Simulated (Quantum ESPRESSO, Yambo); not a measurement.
Planning a run of Yambo 5.3.0 on Te2W (2H monolayer). The input:

```
optics
bss
bse
em1s
dipoles
rim_cut
rim_w
RandQpts= 3000000
RandGvec= 100 RL
CUTGeo= "slab z"
RandGvecW= 9 RL
Chimod= "HARTREE"
BSKmod= "SEX"
BSEmod= "resonant"
BSSmod= "d"
BSENGexx= 1 RL
BSENGBlk= 6 Ry
% BSEQptR
 1 | 1 |
%
% BSEBands
 26 | 35 |
%
% BEnRange
 0 | 5 | eV
%
% BDmRange
 0.1 | 0.1 | eV
%
BEnSteps= 101
% BLongDir
 1 | 0 | 0 |
%
% BndsRnXs
 1 | 71 |
%
NGsBlkXs= 6 Ry
% LongDrXs
 1 | 1 | 0 |
%
% KfnQP_E
 0.708 | 1.0 | 1.0 |
%
WRbsWF
```

```sh
OMP_NUM_THREADS=1 mpirun -n 4 yambo -F bse4.in -J bse4,bse2_W -C bse4 > bse4.log
```

The stored states that it reads are on a 6×6×1 mesh. The cell holds 3 atoms: 1 W and 2 Te. Its edges and angles: a = 3.563 Å, b = 3.563 Å, c = 17.000 Å, α = 90.0°, β = 90.0°, γ = 120.0°. Vacuum lies along c.

Q: How long will it take on 4 MPI ranks of Arm Neoverse V1, shared host, and how much memory?

It took 18 s; on shared hardware allow 9.2 s to 37 s. Peak host memory was 1.4 GiB.

The kernel grows as the square of the matrix size, and full diagonalisation as its cube.

[Paths, hosts, dates, memory and timing lines, banners, echoed tables and standing remarks are left out of the program output.]

[Logs are printed without paths, hosts, clocks, repeated set-up lines and the standing remarks that a program may print on its own settings, such as how far it seeks lower states.]

[Runs of the session that timed out or met a known fault of the program may be left out.]

[Hosts, paths, dates, database ids (printed as entryN), source tags and the programs' standing remarks are cut or masked in the printed files.]

[This study's Quantum ESPRESSO runs used version 7.5.]
